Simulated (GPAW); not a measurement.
Computed results, one entry a study.

```cif
data_ti2cs2
_symmetry_space_group_name_H-M 'P 1'
_symmetry_Int_Tables_number 1
_cell_length_a 3.1973
_cell_length_b 3.1973
_cell_length_c 19.5254
_cell_angle_alpha 90.000
_cell_angle_beta 90.000
_cell_angle_gamma 120.000
_cell_volume 172.86
loop_
_atom_site_label
_atom_site_type_symbol
_atom_site_fract_x
_atom_site_fract_y
_atom_site_fract_z
_atom_site_occupancy
S1 S 0.33333 0.66666 0.35851 1
Ti2 Ti 0.66667 0.33333 0.43761 1
C3 C 0.00000 0.00000 0.50000 1
Ti4 Ti 0.33333 0.66666 0.56239 1
S5 S 0.66667 0.33333 0.64149 1
_calc_subject 'Ti2CS2 MXene monolayer: work function by functional and basis'
_calc_method 'GPAW, PAW setups; slab in vacuum (and 2 further levels or steps)'
_calc_program 'GPAW 26.7.0'
_calc_settings_of_one_run 'mode pw, cutoff 500 eV, PBE, k mesh (12, 12), fermi-dirac smearing, smearing width 0.05 eV, nbands 160, dipole on, probe 4.8 Å, vac 7 Å'
_calc_cost '10 runs, 28 min in all on 1 thread of Arm Neoverse V1, shared host (the runs of this entry)'
_calc_notes 'The runs had no spin polarisation, so a magnetic state, which thin layers of d-metal atoms can have, wasn’t tested. The layer’s cell and atoms come from the relaxation; spin-orbit coupling and temperature are left out.'
_calc_work_function_upper_and_lower_face '6.156 and 6.163 eV'
_calc_dipole_along_the_normal '3.4e-4 e Å'
```

[Logs are printed without paths, hosts, clocks, repeated set-up lines and the standing remarks that a program may print on its own settings, such as how far it seeks lower states.]

[Hosts, paths, dates, database ids (printed as entryN), source tags and the programs' standing remarks are cut or masked in the printed files.]
